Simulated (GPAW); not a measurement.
# Collinear magnetic orders of 1 ML Cr on Cu(001), 1 substrate layers with GPAW

A self-consistent run ends on one state, which hangs on the start. Several orders of 1 ML Cr on Cu(001), 1 substrate layers are started in GPAW and their energies compared.

Calculated with GPAW 26.7.0; LDA; plane waves with GPAW's PAW setups, scalar-relativistic.

Most raw output is cut from this account.

## (1) The starting structure

The cell holds 2 atoms: 1 Cu and 1 Cr. Cell: a = 2.556 Å, b = 2.556 Å, c = 15.810 Å, α = 90.0°, β = 90.0°, γ = 90.0°. pseudomorphic film on the substrate's lattice, hard-sphere layer spacings, unrelaxed, 14 A of vacuum. Vacuum lies along c.

## (2) Order 1, typed as ferro +

The parallel start comes first: it fits the smallest cell, keeps the most symmetry and shows whether parallel moments form.

order1.py

```python
import json
import numpy as np
from ase import Atoms
from ase.parallel import paropen, parprint
from gpaw import GPAW

atoms = Atoms(['Cu', 'Cr'],
    cell=[[2.556191, 0.0, 0.0],
         [0.0, 2.556191, 0.0],
         [0.0, 0.0, 15.810192]],
    scaled_positions=[[0.0, 0.0, 0.442752],
         [0.5, 0.5, 0.557248]],
    pbc=True,
    magmoms=[0.0, 2.5])
atoms.calc = GPAW(mode={'name': 'pw', 'ecut': 550},
    xc='LDA',
    kpts={'size': (10, 10, 1), 'gamma': True},
    occupations={'name': 'fermi-dirac', 'width': 0.1},
    convergence={'density': 1e-05, 'energy': 1e-05},
    maxiter=200,
    symmetry={'tolerance': 1e-4},
    txt='order1.txt')
e = atoms.get_potential_energy(force_consistent=True)
res = {'free_energy': e, 'energy_sigma0': atoms.get_potential_energy(), 'fermi_energy': atoms.calc.get_fermi_level()}
res['moments'] = atoms.get_magnetic_moments().tolist()
res['total'] = atoms.get_magnetic_moment()
parprint('site moments (muB):', np.round(res['moments'], 3))
parprint(f"total moment: {res['total']:.3f} muB")
parprint(f'free energy: {e:.6f} eV')
atoms.calc.write('order1.gpw')
with paropen('results.json', 'w') as f:
    json.dump(res, f)
```

Launch:

```sh
> OMP_NUM_THREADS=1 mpirun -n 4 gpaw python order1.py > order1.log
```

Run time: 17 s. Hardware: 4 MPI ranks of Arm Neoverse V2, shared host; peak memory 0.77 GiB; 69 s of CPU time.

Read from the output:

| Quantity | Value |
| --- | --- |
| final state | non-magnetic |

After 29 cycles the seed has died away: no moment is left.

## (3) Order 2, typed as antiferro q=(0,1/2,0) +-

An opposed order shows whether the pairs that it reverses prefer unlike signs.

This order needs a doubled cell of 4 atoms. Its mesh is chosen so that both cells sample the same points.

order2.py

```python
import json
import numpy as np
from ase import Atoms
from ase.parallel import paropen, parprint
from gpaw import GPAW

atoms = Atoms(['Cu', 'Cu', 'Cr', 'Cr'],
    cell=[[2.556191, 0.0, 0.0],
         [0.0, 5.112382, 0.0],
         [0.0, 0.0, 15.810192]],
    scaled_positions=[[0.0, 0.0, 0.442752],
         [0.0, 0.5, 0.442752],
         [0.5, 0.25, 0.557248],
         [0.5, 0.75, 0.557248]],
    pbc=True,
    magmoms=[0.0, 0.0, 2.5, -2.5])
atoms.calc = GPAW(mode={'name': 'pw', 'ecut': 550},
    xc='LDA',
    kpts={'size': (10, 5, 1), 'gamma': True},
    occupations={'name': 'fermi-dirac', 'width': 0.1},
    convergence={'density': 1e-05, 'energy': 1e-05},
    maxiter=200,
    symmetry={'tolerance': 1e-4},
    txt='order2.txt')
e = atoms.get_potential_energy(force_consistent=True)
res = {'free_energy': e, 'energy_sigma0': atoms.get_potential_energy(), 'fermi_energy': atoms.calc.get_fermi_level()}
res['moments'] = atoms.get_magnetic_moments().tolist()
res['total'] = atoms.get_magnetic_moment()
parprint('site moments (muB):', np.round(res['moments'], 3))
parprint(f"total moment: {res['total']:.3f} muB")
parprint(f'free energy: {e:.6f} eV')
atoms.calc.write('order2.gpw')
with paropen('results.json', 'w') as f:
    json.dump(res, f)
```

Launch:

```sh
> OMP_NUM_THREADS=1 mpirun -n 4 gpaw python order2.py > order2.log
```

Wall time 56 s (4 MPI ranks); peak memory 1 GiB; 3.8 min of CPU time.

Spin moment in the augmentation sphere by atom:

```
atom  spin moment in the augmentation sphere (μB)
 Cu1                                         0.00
 Cu2                                         0.00
 Cr3                                         2.28
 Cr4                                        -2.28
```

Read from the output:

* magnetization: 0 μB
* final state: antiferromagnetic

It lies 158 meV a seeded atom under the first start, and its largest moment is 2.28 μB against 1.4e-5 μB.

## (4) Start 3: antiferro q=(1/2,1/2,0) +-

This order needs a doubled cell of 4 atoms. Its mesh is chosen so that both cells sample the same points.

order3.py is the script of step 3 with these lines changed:

```diff
@@ -7,9 +7,9 @@
 atoms = Atoms(['Cu', 'Cu', 'Cr', 'Cr'],
-    cell=[[2.556191, 0.0, 0.0],
-         [0.0, 5.112382, 0.0],
+    cell=[[5.112382, 0.0, 0.0],
+         [2.556191, 2.556191, 0.0],
          [0.0, 0.0, 15.810192]],
     scaled_positions=[[0.0, 0.0, 0.442752],
-         [0.0, 0.5, 0.442752],
-         [0.5, 0.25, 0.557248],
-         [0.5, 0.75, 0.557248]],
+         [0.5, 0.0, 0.442752],
+         [0.0, 0.5, 0.557248],
+         [0.5, 0.5, 0.557248]],
     pbc=True,
@@ -18,3 +18,3 @@
     xc='LDA',
-    kpts={'size': (10, 5, 1), 'gamma': True},
+    kpts={'size': (5, 10, 1), 'gamma': True},
     occupations={'name': 'fermi-dirac', 'width': 0.1},
@@ -23,3 +23,3 @@
     symmetry={'tolerance': 1e-4},
-    txt='order2.txt')
+    txt='order3.txt')
 e = atoms.get_potential_energy(force_consistent=True)
@@ -31,3 +31,3 @@
 parprint(f'free energy: {e:.6f} eV')
-atoms.calc.write('order2.gpw')
+atoms.calc.write('order3.gpw')
 with paropen('results.json', 'w') as f:
```

Launch:

```sh
> OMP_NUM_THREADS=1 mpirun -n 4 gpaw python order3.py > order3.log
```

Elapsed: 89 s, on 4 MPI ranks; peak memory 1.2 GiB; 5.9 min of CPU time.

Spin moment in the augmentation sphere by atom:

```
atom  spin moment in the augmentation sphere (μB)
 Cu1                                         0.00
 Cu2                                         0.00
 Cr3                                         2.73
 Cr4                                        -2.73
```

Numbers from this step:

* magnetization: 0 μB
* final state: antiferromagnetic

It lies 377 meV a seeded atom under the first start, and its largest moment is 2.73 μB against 1.4e-5 μB.

## (5) Run 4 (no spin polarisation)

A run without seeds gives the energy of the state without moments.

nospin.py

```python
import json
import numpy as np
from ase import Atoms
from ase.parallel import paropen, parprint
from gpaw import GPAW

atoms = Atoms(['Cu', 'Cr'],
    cell=[[2.556191, 0.0, 0.0],
         [0.0, 2.556191, 0.0],
         [0.0, 0.0, 15.810192]],
    scaled_positions=[[0.0, 0.0, 0.442752],
         [0.5, 0.5, 0.557248]],
    pbc=True)
atoms.calc = GPAW(mode={'name': 'pw', 'ecut': 550},
    xc='LDA',
    kpts={'size': (10, 10, 1), 'gamma': True},
    occupations={'name': 'fermi-dirac', 'width': 0.1},
    convergence={'density': 1e-05, 'energy': 1e-05},
    maxiter=200,
    symmetry={'tolerance': 1e-4},
    txt='nospin.txt')
e = atoms.get_potential_energy(force_consistent=True)
res = {'free_energy': e, 'energy_sigma0': atoms.get_potential_energy(), 'fermi_energy': atoms.calc.get_fermi_level()}
parprint(f'free energy: {e:.6f} eV')
atoms.calc.write('nospin.gpw')
with paropen('results.json', 'w') as f:
    json.dump(res, f)
```

Launch:

```sh
> OMP_NUM_THREADS=1 mpirun -n 4 gpaw python nospin.py > nospin.log
```

Wall time 8.7 s (4 MPI ranks); peak memory 0.68 GiB; 34 s of CPU time.

Numbers from this step:

| Item | Value |
| --- | --- |
| final state | non-magnetic (no spin polarisation) |

It ends in the same state without moments as the first start; the 5.6e-6 meV between them is numerical noise.

## (6) Another try

An input with a fault is tried, to see how the program answers.

run.py

```python
import json
import numpy as np
from ase import Atoms
from ase.parallel import paropen, parprint
from gpaw import GPAW

atoms = Atoms(['Cu', 'Cr'],
    cell=[[2.556191, 0.0, 0.0],
         [0.0, 2.556191, 0.0],
         [0.0, 0.0, 15.810192]],
    scaled_positions=[[0.0, 0.0, 0.442752],
         [0.5, 0.5, 0.557248]],
    pbc=True,
    magmoms=[0.0, 2.5])
atoms.calc = GPAW(mode={'name': 'pw', 'ecut': 120},
    xc='LDA',
    kpts={'size': (10, 10, 1), 'gamma': True},
    occupations={'name': 'fermi-dirac', 'width': 0.1},
    convergence={'density': 1e-05, 'energy': 1e-05},
    maxiter=60,
    symmetry={'tolerance': 1e-4},
    txt='run.txt')
e = atoms.get_potential_energy(force_consistent=True)
res = {'free_energy': e, 'energy_sigma0': atoms.get_potential_energy(), 'fermi_energy': atoms.calc.get_fermi_level()}
res['moments'] = atoms.get_magnetic_moments().tolist()
res['total'] = atoms.get_magnetic_moment()
parprint('site moments (muB):', np.round(res['moments'], 3))
parprint(f"total moment: {res['total']:.3f} muB")
parprint(f'free energy: {e:.6f} eV')
atoms.calc.write('run.gpw')
with paropen('results.json', 'w') as f:
    json.dump(res, f)
```

Launch:

```sh
> OMP_NUM_THREADS=1 mpirun -n 4 gpaw python run.py > run.log
```

The job ended after 4.6 s (4 MPI ranks; peak memory 0.55 GiB).

The run converged, but its input is faulty, so its numbers are not to be trusted.

The fault in the input: a cutoff far too low.

The largest moment is 0 μB against 0 μB in the first run, and the free energy lies +123 eV from it.

So small a basis of waves describes the states badly; the cutoff must rise until moments and differences stand still.

## (7) The states side by side

These are free energies at a smearing of 0.1 eV, so its entropy term is in the differences. They are divided by the number of seeded atoms, so that cells of unlike size compare. Wavevectors q in the names are fractions of the reciprocal vectors of the first run's cell.

Orders:

```
                     start        final state  typed order kept  energy over the lowest (meV a seeded atom)  largest site moment (μB)  net moment (μB a primitive cell)  mesh matched  CPU time (s)
                   ferro +       non-magnetic                no                                       376.7                         0                                 0           yes          69.1
  antiferro q=(0,1/2,0) +-  antiferromagnetic               yes                                       218.4                     2.277                                 0           yes         225.2
antiferro q=(1/2,1/2,0) +-  antiferromagnetic               yes                                           0                     2.732                                 0           yes         355.7
      no spin polarisation       non-magnetic                 -                                       376.7                         0                                 0           yes         34.22
```

## (8) Results

| Property | Result |
| --- | --- |
| lowest state found | antiferromagnetic (typed antiferro q=(1/2,1/2,0) +-) |
| largest site moment | 2.73 μB |
| next state | antiferromagnetic, 218 meV a seeded atom higher |
| energy gained by spin polarisation | 377 meV a seeded atom |

What this shows: The lowest state found is antiferromagnetic, reached from the start antiferro q=(1/2,1/2,0) +-, with moments up to 2.73 μB. The next state costs 218 meV a seeded atom. 1 start left the typed pattern (a sign turned or a seeded moment died), so such an energy belongs to the state reached, not the one typed. Only 4 starts are shown; other collinear patterns, canted and longer-period orders are not.

[Logs and program files are shortened in this print: banners, set-up blocks, solver, clock and traceback lines can be left out without a mark of their own.]

[Logs are printed without paths, hosts, clocks, repeated set-up lines and the standing remarks that a program may print on its own settings, such as how far it seeks lower states.]

[Hosts, paths, dates, database ids (printed as entryN), source tags and the programs' standing remarks are cut or masked in the printed files.]

[Where a cell is said to come from a database of computed structures, the database is the Materials Project.]
